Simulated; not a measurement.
## Pd(100) / 4.25 Å vacuum / Pd(100): current against voltage

How does Pd(100) / 4.25 Å vacuum / Pd(100) conduct as the bias rises, and where does the voltage fall?

Calculated with an electronic-structure code; plane-wave DFT, PBE, PAW files; density and current solved under bias between two reservoirs (Landauer), atoms on ideal sites; PAW set soft_1.

**1. Starting point**

The cell holds 26 atoms: 26 Pd. Its edges and angles: a = 2.751 Å, b = 2.751 Å, c = 64.928 Å, α = 90.0°, β = 90.0°, γ = 90.0°. It derives from Pd. Regions: left lead, 13 atoms (13 Pd); right lead, 13 atoms (13 Pd). Vacuum lies along c.

**2. The bias sweep**

The density is solved on a 7×7 mesh with one point along the slab's normal, since vacuum closes the cell; the transmission takes a finer 16×16 mesh, because tunnelling weighs small parts of the zone. The current is taken at 300 K, and the energy step of 0.036 eV resolves that Fermi function; the density is filled with the wider smearing of 0.1 eV, which the coarser mesh needs. The outer part of each lead acts as a reservoir.

Input file input.yaml:

```yaml
crystal:
  lattice:
    - [2.7505039575, 0.0, 0.0]
    - [0.0, 2.7505039575, 0.0]
    - [0.0, 0.0, 64.9276]
  atoms:
    - { symbol: Pd, position: [0.0, 0.0, 0.1078123941] }
    - { symbol: Pd, position: [0.5, 0.5, 0.1377672977] }
    - { symbol: Pd, position: [0.0, 0.0, 0.1677222013] }
    - { symbol: Pd, position: [0.5, 0.5, 0.197677105] }
    - { symbol: Pd, position: [0.0, 0.0, 0.2276320086] }
    - { symbol: Pd, position: [0.5, 0.5, 0.2575869122] }
    - { symbol: Pd, position: [0.0, 0.0, 0.2875418158] }
    - { symbol: Pd, position: [0.5, 0.5, 0.3174967194] }
    - { symbol: Pd, position: [0.0, 0.0, 0.347451623] }
    - { symbol: Pd, position: [0.5, 0.5, 0.3774065267] }
    - { symbol: Pd, position: [0.0, 0.0, 0.4073614303] }
    - { symbol: Pd, position: [0.5, 0.5, 0.4373163339] }
    - { symbol: Pd, position: [0.0, 0.0, 0.4672712375] }
    - { symbol: Pd, position: [0.0, 0.0, 0.5327287625] }
    - { symbol: Pd, position: [0.5, 0.5, 0.5626836661] }
    - { symbol: Pd, position: [0.0, 0.0, 0.5926385697] }
    - { symbol: Pd, position: [0.5, 0.5, 0.6225934733] }
    - { symbol: Pd, position: [0.0, 0.0, 0.652548377] }
    - { symbol: Pd, position: [0.5, 0.5, 0.6825032806] }
    - { symbol: Pd, position: [0.0, 0.0, 0.7124581842] }
    - { symbol: Pd, position: [0.5, 0.5, 0.7424130878] }
    - { symbol: Pd, position: [0.0, 0.0, 0.7723679914] }
    - { symbol: Pd, position: [0.5, 0.5, 0.802322895] }
    - { symbol: Pd, position: [0.0, 0.0, 0.8322777987] }
    - { symbol: Pd, position: [0.5, 0.5, 0.8622327023] }
    - { symbol: Pd, position: [0.0, 0.0, 0.8921876059] }
kpoints:
  mp_grid: { grid: [7, 7, 1] }
hamiltonian:
  xc: pbe
  pseudopotentials: { kind: paw, paw: { folder: soft_1 } }
scf:
  occupations: { method: fermi_dirac, width: 0.1 }
  max_iter: 80
output:
  current_voltage:
    leads: [[5, 7], [18, 20]]
    bias: [0.3, 0.6, 1.0, 1.5, 2.0]
    kmesh: [16, 16]
    de: 0.036
    electrode_ends: [12, 13]
  write_potential: true
  write_density: true
  volumetric_format: npy
  elf: true
```

Launch:

```
$ dft run input.yaml --threads 4 --pin off --max-ram 15360MiB --backend cpu --events-out ev --progress --plain --runs-dir out
```

Numbers of over 12 decimals in the logs are rounded to 6 here.

The program printed:

```text
Engine: dft, aarch64-unknown-linux-gnu
Pseudopotentials: kind: paw
Pseudopotential: Pd, paw, valence charge 18, recommended cutoff 420 eV (normal), soft_1/Pd.paw
Functional definition: PBE
  parameter kappa = 0.804
  parameter beta = 0.066725
  exchange = pbe_x(kappa = kappa, mu = beta*pi^2/3)
  correlation = pbe_c(beta = beta)
Crystal: 26 atoms, lattice volume = 491.195 Å³
Basis set: ecut = 420 eV, 9789 PW (Γ)
Bands: 281, of which v1, the nominal top of the filled ones, is band 234 counted from 1 (233 counted from 0)
Symmetry: 16 space group operations
Space group: P4/mmm (ITA 123), of the structure as read, at distance tolerance 7.9e-5 Å
k-points: 10 of 49
Non-local potential: Pd, projectors of the file, l = 0: 2, l = 1: 2, l = 2: 2, l = 3: 1
PAW form: soft (Blöchl's): semilocal exchange-correlation on the pseudo side does not see the compensation charge
PAW one-centre angular grid: Pd, 590 points (default); XC on 64 Gauss nodes
Initial density: superposition of atomic densities (neutral atoms: chi_scale 0, normalization atom)
Initial wavefunctions: pseudopotential atomic-orbital guess
Functional: x = pbe(κ = 0.804, μ = 0.219515), c = pbe(β = 0.066725)
SCF iter   1: F=—  HF=-181317.572650 eV  |F-HF|=—  |Δ(HF+E_count)|=         —  Δρ=1.38e-1  dr2=1.56e2  ethr=3.10e-3  ⟨swp⟩=5.5  Hψ=10904  notcnv=0  defer=122
preconditioner: auto → LDOS  [metal: Δε(μ)=0.004 eV  Ē_g=7.612 eV  σ=0.100 eV  W_gap=0.01  n_scr=170 (ndim 8)  ℏωp=27.0 eV  f_vac=0.206  D(μ)=50.96/eV (n_scr^D=632)  β→1.0]
SCF iter   2: F=—  HF=-181335.482865 eV  |F-HF|=—  |Δ(HF+E_count)|=    1.79e1  Δρ=1.86e-1  dr2=1.54e2  ethr=3.10e-3  ⟨swp⟩=3.3  Hψ=7368  notcnv=0  defer=211
SCF iter   3: F=—  HF=-181294.596056 eV  |F-HF|=—  |Δ(HF+E_count)|=    4.09e1  Δρ=3.24e-2  dr2=6.60e0  ethr=3.10e-3  ⟨swp⟩=2.2  Hψ=5825  notcnv=0  defer=285
SCF iter   4: F=—  HF=-181293.658567 eV  |F-HF|=—  |Δ(HF+E_count)|=   9.37e-1  Δρ=5.98e-3  dr2=7.92e-1  ethr=1.41e-3  ⟨swp⟩=2.6  Hψ=4246  notcnv=0  defer=274
SCF iter   5: F=—  HF=-181293.557890 eV  |F-HF|=—  |Δ(HF+E_count)|=   1.01e-1  Δρ=2.04e-3  dr2=8.42e-2  ethr=1.69e-4  ⟨swp⟩=2.3  Hψ=3955  notcnv=0  defer=274
SCF iter   6: F=—  HF=-181293.558493 eV  |F-HF|=—  |Δ(HF+E_count)|=   6.04e-4  Δρ=1.11e-3  dr2=2.57e-2  ethr=1.80e-5  ⟨swp⟩=2.0  Hψ=3774  notcnv=0  defer=274
SCF iter   7: F=—  HF=-181293.556820 eV  |F-HF|=—  |Δ(HF+E_count)|=   1.67e-3  Δρ=4.86e-4  dr2=8.21e-3  ethr=5.49e-6  ⟨swp⟩=1.9  Hψ=3399  notcnv=0  defer=274
SCF iter   8: F=—  HF=-181293.556625 eV  |F-HF|=—  |Δ(HF+E_count)|=   1.94e-4  Δρ=2.85e-4  dr2=1.56e-3  ethr=1.75e-6  ⟨swp⟩=1.6  Hψ=2809  notcnv=0  defer=274
SCF iter   9: F=—  HF=-181293.556645 eV  |F-HF|=—  |Δ(HF+E_count)|=   1.93e-5  Δρ=1.01e-4  dr2=4.32e-4  ethr=3.34e-7  ⟨swp⟩=2.0  Hψ=3438  notcnv=0  defer=274
SCF iter  10: F=—  HF=-181293.556623 eV  |F-HF|=—  |Δ(HF+E_count)|=   2.21e-5  Δρ=4.23e-5  dr2=4.15e-5  ethr=9.22e-8  ⟨swp⟩=1.4  Hψ=2805  notcnv=0  defer=274
SCF iter  11: F=—  HF=-181293.556132 eV  |F-HF|=—  |Δ(HF+E_count)|=   4.91e-4  Δρ=2.34e-5  dr2=4.94e-6  ethr=8.88e-9  ⟨swp⟩=2.0  Hψ=3591  notcnv=0  defer=274
SCF iter  12: F=—  HF=-181293.556132 eV  |F-HF|=—  |Δ(HF+E_count)|=   3.55e-7  Δρ=8.70e-6  dr2=1.44e-6  ethr=1.05e-9  ⟨swp⟩=2.1  Hψ=3631  notcnv=0  defer=274
SCF iter  13: F=—  HF=-181293.556132 eV  |F-HF|=—  |Δ(HF+E_count)|=   5.65e-9  Δρ=4.28e-6  dr2=2.53e-7  ethr=3.07e-10  ⟨swp⟩=1.6  Hψ=2829  notcnv=0  defer=274
SCF iter  14: F=-181293.556131 eV  HF=-181293.556132 eV  |F-HF|=5.88e-8  |Δ(HF+E_count)|=   4.74e-9  Δρ=1.79e-6  dr2=6.21e-8  ethr=2.14e-11  ⟨swp⟩=11.7  Hψ=10448  notcnv=0
SCF 1 converged in 14 iterations: F = -181293.556131 eV  dr2 = 6.21e-8
  greatest PAW one-centre occupation: 0.999 electrons in one spin orbital (limit 2), on the Pd atom at site 25 (counted from 0), in its partial waves of l = 0
bias +0 V, iteration  1: dr2 3.15e-1 eV, mean Fermi level 14.2514 eV
bias +0 V, iteration  2: dr2 1.10e-2 eV, mean Fermi level 14.2495 eV
bias +0 V, iteration  3: dr2 6.38e-3 eV, mean Fermi level 14.2520 eV
bias +0 V, iteration  4: dr2 7.54e-4 eV, mean Fermi level 14.2509 eV
bias +0 V, iteration  5: dr2 2.12e-4 eV, mean Fermi level 14.2514 eV
bias +0 V, iteration  6: dr2 1.50e-5 eV, mean Fermi level 14.2514 eV
bias +0 V, iteration  7: dr2 4.17e-6 eV, mean Fermi level 14.2514 eV
bias +0 V, iteration  8: dr2 8.50e-7 eV, mean Fermi level 14.2514 eV
bias +0 V, iteration  9: dr2 1.03e-7 eV, mean Fermi level 14.2514 eV
bias +0 V, iteration 10: dr2 1.74e-8 eV, mean Fermi level 14.2514 eV
bias +0.3 V, iteration  1: dr2 1.08e3 eV, mean Fermi level 14.2770 eV
bias +0.3 V, iteration  2: dr2 2.11e2 eV, mean Fermi level 14.2521 eV
bias +0.3 V, iteration  3: dr2 1.94e0 eV, mean Fermi level 14.2542 eV
bias +0.3 V, iteration  4: dr2 1.12e-1 eV, mean Fermi level 14.2509 eV
bias +0.3 V, iteration  5: dr2 5.86e-3 eV, mean Fermi level 14.2510 eV
bias +0.3 V, iteration  6: dr2 2.80e-4 eV, mean Fermi level 14.2509 eV
bias +0.3 V, iteration  7: dr2 1.33e-4 eV, mean Fermi level 14.2512 eV
bias +0.3 V, iteration  8: dr2 4.85e-5 eV, mean Fermi level 14.2509 eV
bias +0.3 V, iteration  9: dr2 5.80e-6 eV, mean Fermi level 14.2510 eV
bias +0.3 V, iteration 10: dr2 2.21e-6 eV, mean Fermi level 14.2510 eV
bias +0.3 V, iteration 11: dr2 6.71e-7 eV, mean Fermi level 14.2510 eV
bias +0.3 V, iteration 12: dr2 3.49e-7 eV, mean Fermi level 14.2510 eV
bias +0.3 V, iteration 13: dr2 2.46e-8 eV, mean Fermi level 14.2510 eV
bias +0.6 V, iteration  1: dr2 4.35e-2 eV, mean Fermi level 14.2513 eV
bias +0.6 V, iteration  2: dr2 7.28e-2 eV, mean Fermi level 14.2515 eV
bias +0.6 V, iteration  3: dr2 4.72e-3 eV, mean Fermi level 14.2511 eV
bias +0.6 V, iteration  4: dr2 1.49e-2 eV, mean Fermi level 14.2513 eV
bias +0.6 V, iteration  5: dr2 4.20e-4 eV, mean Fermi level 14.2513 eV
bias +0.6 V, iteration  6: dr2 3.31e-5 eV, mean Fermi level 14.2513 eV
bias +0.6 V, iteration  7: dr2 6.68e-6 eV, mean Fermi level 14.2514 eV
bias +0.6 V, iteration  8: dr2 6.45e-6 eV, mean Fermi level 14.2514 eV
bias +0.6 V, iteration  9: dr2 3.73e-6 eV, mean Fermi level 14.2514 eV
bias +0.6 V, iteration 10: dr2 3.62e-7 eV, mean Fermi level 14.2514 eV
bias +0.6 V, iteration 11: dr2 2.05e-7 eV, mean Fermi level 14.2514 eV
bias +0.6 V, iteration 12: dr2 2.55e-8 eV, mean Fermi level 14.2514 eV
bias +1 V, iteration  1: dr2 4.10e-1 eV, mean Fermi level 14.2556 eV
bias +1 V, iteration  2: dr2 5.57e-1 eV, mean Fermi level 14.2532 eV
bias +1 V, iteration  3: dr2 2.77e-1 eV, mean Fermi level 14.2543 eV
bias +1 V, iteration  4: dr2 6.15e-2 eV, mean Fermi level 14.2539 eV
bias +1 V, iteration  5: dr2 5.64e-3 eV, mean Fermi level 14.2541 eV
[...]
bias +2 V, iteration 10: dr2 1.15e-3 eV, mean Fermi level 14.2636 eV
bias +2 V, iteration 11: dr2 2.19e-4 eV, mean Fermi level 14.2636 eV
bias +2 V, iteration 12: dr2 1.43e-4 eV, mean Fermi level 14.2635 eV
bias +2 V, iteration 13: dr2 3.84e-5 eV, mean Fermi level 14.2636 eV
bias +2 V, iteration 14: dr2 9.54e-6 eV, mean Fermi level 14.2636 eV
bias +2 V, iteration 15: dr2 4.98e-6 eV, mean Fermi level 14.2636 eV
bias +2 V, iteration 16: dr2 4.28e-6 eV, mean Fermi level 14.2636 eV
bias +2 V, iteration 17: dr2 1.42e-6 eV, mean Fermi level 14.2636 eV
bias +2 V, iteration 18: dr2 6.17e-7 eV, mean Fermi level 14.2636 eV
bias +2 V, iteration 19: dr2 1.48e-7 eV, mean Fermi level 14.2636 eV
bias +2 V, iteration 20: dr2 1.36e-7 eV, mean Fermi level 14.2636 eV
bias +2 V, iteration 21: dr2 3.87e-8 eV, mean Fermi level 14.2636 eV
transmission: 176 of 1755 steps passed
transmission: 351 of 1755 steps passed
[...]
transmission: 1935 of 1935 steps passed
WARN: The output density's exchange-correlation potential varies sharply where the density is thin. Do not read a vacuum level from v_tot or v_xc, or from such a field of the output density. On a cell that repeats whose density bears no net charge and no dipole along the vacuum's axis use v_es (v_loc + v_h of the components); under efield.dipole_correction with no amplitude use v_es + v_field, which holds any externa [...]
SCF converged after 14 iterations
Free energy (F): -181293.556131 eV
Harris-Foulkes:  -181293.556132 eV  (|F-HF|=5.88e-8)
Internal energy: -181291.891648 eV  (E = F + TS)
E sigma→0 (E₀):  -181292.723890 eV
Entropy (-TS):   -1.664483 eV (-64.019 meV/atom)
Fermi energy:    14.247456 eV
--- Per-component energies (eV) ---
  E_band       = -6132.304520
  E_kinetic    = 11670.301774
  E_local      = -878591.929910  (includes V_loc(G=0)·N_el)
  E_nonlocal   = 9640.625049
  E_hartree    = 433399.176065
  E_xc         = -3600.785957
  E_vxc        = -4553.548463  (∫ρ·V_xc dr)
  E_paw        = -99084.720267  (= ΣΔE_a)
  E_vpaw       = -11096.205028  (= ΣTr[D̂ρ^β])
  E_aug_tail   = 0.006259  (compensation charges beyond the density's cutoff)
  E_ewald      = 345275.435338
  E_smearing   = -1.664483  (= −TS)
  E_closure    = 0.000000  (closes the sum)
  Σ components = -181293.556131   (vs F -181293.556131, Δ=0.00e0)
--- Band table (eV; the first three rows and the last of 10) ---
  k-point 0: bands = [... 230 lower, 13.9048, 13.9048, 14.0220, 14.0221, 14.1109, 14.1109, 14.1597, 14.1597, ... 43 higher]
  k-point 1: bands = [... 230 lower, 13.6861, 13.7328, 13.8442, 13.8443, 13.9191, 13.9201, 14.0098, 14.0116, ... 43 higher]
  k-point 2: bands = [... 230 lower, 13.8369, 13.8470, 13.9810, 13.9814, 14.0320, 14.0333, 14.1119, 14.1122, ... 43 higher]
  k-point 9: bands = [... 230 lower, 14.5876, 14.5877, 14.5985, 14.5985, 16.6843, 16.6928, 17.2310, 17.2552, ... 43 higher]
--- Current–voltage curve ---
  leads      : [5, 7] from 7.00 to 30.34 and [18, 20] from 34.59 to 57.93 Å, reservoirs outside 21.85 and 43.08
  electrodes : end at 30.34 and 34.59 Å
  density    : 321 bands, filled at a thermal energy of 1.000e-1 eV; current at 300 K
  bias (V)   current (A)   every other point   every other energy   edges, levels   drop (V)   electrons moved   misfit (meV)   iterations
        +0      0.0000e0            0.0000e0             0.0000e0        0.0000e0     +0.000            0.00e0           39.3   10
      +0.3     4.5615e-6           4.5294e-6            4.5587e-6       1.3046e-8     +0.284           5.40e-3           40.8   13
      +0.6     9.4504e-6           9.0799e-6            9.4293e-6       9.2313e-8     +0.568           1.05e-2           42.3   12
        +1     1.6111e-5           1.5622e-5            1.6132e-5       5.1301e-8     +0.940           1.68e-2           53.6   18
      +1.5     2.3432e-5           2.3126e-5            2.3447e-5       6.2357e-8     +1.404           2.49e-2           66.0   18
        +2     2.9535e-5           2.9004e-5            2.9606e-5       6.9856e-8     +1.870           3.23e-2           76.4   21
  At 0 V the conductance is 1.6403e-5 S, 2.1682e14 S/m².
```

Wall time 40 min (4 threads of Arm Neoverse V1, shared host); peak memory 4.9 GiB.

The column dr2 measures how far the density is from self-consistency, as an energy; F and HF (Harris–Foulkes) agree once it is small.

This step gave:

- free energy: -181293.5561 eV
- energy at zero smearing: -181292.7239 eV
- Fermi energy: 14.25 eV
- conductance at 0 V: 2.17e14 S/m²
- conductance at 0 V per cell: 0.2117 G₀
- current at 0.3 V: 4.56e-6 A
- voltage drop at 0.3 V: 0.2844 V
- current at 0.6 V: 9.45e-6 A
- voltage drop at 0.6 V: 0.5676 V
- current at 1 V: 1.61e-5 A
- voltage drop at 1 V: 0.9397 V
- current at 1.5 V: 2.34e-5 A
- voltage drop at 1.5 V: 1.404 V
- current at 2 V: 2.95e-5 A
- voltage drop at 2 V: 1.870 V
- cell area: 7.565 Å²

Cell area 7.565 Å². Current through one cell, I against bias:

| bias (V) | current through one cell, I (μA) |
| --- | --- |
| 0.000 | 0 |
| 0.300 | 4.56 |
| 0.600 | 9.45 |
| 1.000 | 16.1 |
| 1.500 | 23.4 |
| 2.000 | 29.5 |

Curves for up to five of the biases; the window between the two Fermi levels is ±V/2. Transmission per spin, zone mean against energy, zero at the mean Fermi level; read off at these points:

| energy (eV) | 0 V | 0.3 V | 0.6 V | 1.5 V | 2 V |
| --- | --- | --- | --- | --- | --- |
| -1.2 | - | - | - | - | 0.0990 |
| -1.0 | - | - | - | 0.150 | 0.0723 |
| -0.8 | - | - | - | 0.152 | 0.124 |
| -0.6 | - | - | - | 0.145 | 0.162 |
| -0.4 | - | 0.316 | 0.265 | 0.214 | 0.164 |
| -0.2 | 0.296 | 0.237 | 0.215 | 0.204 | 0.214 |
| 0.0 | 0.200 | 0.187 | 0.197 | 0.234 | 0.231 |
| 0.2 | 0.190 | 0.188 | 0.185 | 0.226 | 0.226 |
| 0.4 | - | 0.191 | 0.190 | 0.221 | 0.240 |
| 0.6 | - | - | - | 0.200 | 0.232 |
| 0.8 | - | - | - | 0.201 | 0.221 |
| 1.0 | - | - | - | 0.215 | 0.215 |
| 1.2 | - | - | - | - | 0.228 |

The open channels of the leads at 0 V, zone mean by energy, zero at the Fermi level:

| energy (eV) | channels left | channels right |
| --- | --- | --- |
| -0.288 | 2.36 | 2.36 |
| -0.252 | 2.42 | 2.42 |
| -0.216 | 2.27 | 2.27 |
| -0.180 | 2.30 | 2.30 |
| -0.144 | 2.27 | 2.27 |
| -0.108 | 2.06 | 2.06 |
| -0.072 | 1.95 | 1.95 |
| -0.036 | 1.60 | 1.60 |
| 0.000 | 1.44 | 1.44 |
| 0.036 | 1.21 | 1.21 |
| 0.072 | 1.04 | 1.04 |
| 0.108 | 1.04 | 1.04 |
| 0.144 | 0.957 | 0.957 |
| 0.180 | 1.02 | 1.02 |
| 0.216 | 0.863 | 0.863 |
| 0.252 | 0.785 | 0.785 |
| 0.288 | 0.676 | 0.676 |

Table of Hartree potential energy less that at 0 V, planar mean by z:

| z (Å) | 0.3 V (eV) | 0.6 V (eV) | 1 V (eV) | 1.5 V (eV) | 2 V (eV) |
| --- | --- | --- | --- | --- | --- |
| 0.0 | 0.00217 | 0.00284 | 0.00899 | 0.0138 | 0.0245 |
| 2.5 | 0.0701 | 0.139 | 0.236 | 0.354 | 0.479 |
| 5.0 | 0.135 | 0.268 | 0.452 | 0.679 | 0.913 |
| 7.5 | 0.149 | 0.299 | 0.501 | 0.754 | 1.01 |
| 10.0 | 0.149 | 0.298 | 0.500 | 0.754 | 1.01 |
| 12.5 | 0.148 | 0.296 | 0.497 | 0.750 | 1.00 |
| 15.0 | 0.146 | 0.294 | 0.493 | 0.742 | 0.994 |
| 17.5 | 0.142 | 0.284 | 0.476 | 0.716 | 0.958 |
| 20.0 | 0.140 | 0.281 | 0.467 | 0.700 | 0.935 |
| 22.5 | 0.144 | 0.288 | 0.472 | 0.704 | 0.939 |
| 25.0 | 0.142 | 0.285 | 0.470 | 0.697 | 0.928 |
| 27.5 | 0.139 | 0.277 | 0.454 | 0.678 | 0.900 |
| 30.0 | 0.140 | 0.273 | 0.451 | 0.665 | 0.853 |
| 32.5 | -0.00387 | -0.00574 | -0.0271 | -0.0597 | -0.106 |
| 35.0 | -0.140 | -0.279 | -0.468 | -0.699 | -0.933 |
| 37.5 | -0.140 | -0.278 | -0.466 | -0.698 | -0.929 |
| 40.0 | -0.144 | -0.286 | -0.477 | -0.713 | -0.948 |
| 42.5 | -0.145 | -0.288 | -0.481 | -0.719 | -0.956 |
| 45.0 | -0.142 | -0.283 | -0.471 | -0.704 | -0.937 |
| 47.5 | -0.143 | -0.285 | -0.473 | -0.708 | -0.942 |
| 50.0 | -0.147 | -0.294 | -0.487 | -0.729 | -0.969 |
| 52.5 | -0.148 | -0.295 | -0.490 | -0.732 | -0.974 |
| 55.0 | -0.149 | -0.298 | -0.493 | -0.737 | -0.980 |
| 57.5 | -0.151 | -0.299 | -0.496 | -0.741 | -0.984 |
| 60.0 | -0.130 | -0.261 | -0.431 | -0.645 | -0.856 |
| 62.5 | -0.0638 | -0.129 | -0.211 | -0.316 | -0.417 |

(Continued in part 2 of 2.)

[Logs are printed without paths, hosts, clocks, repeated set-up lines and the standing remarks that a program may print on its own settings, such as how far it seeks lower states.]

[Hosts, paths, dates, database ids (printed as entryN), source tags and the programs' standing remarks are cut or masked in the printed files.]
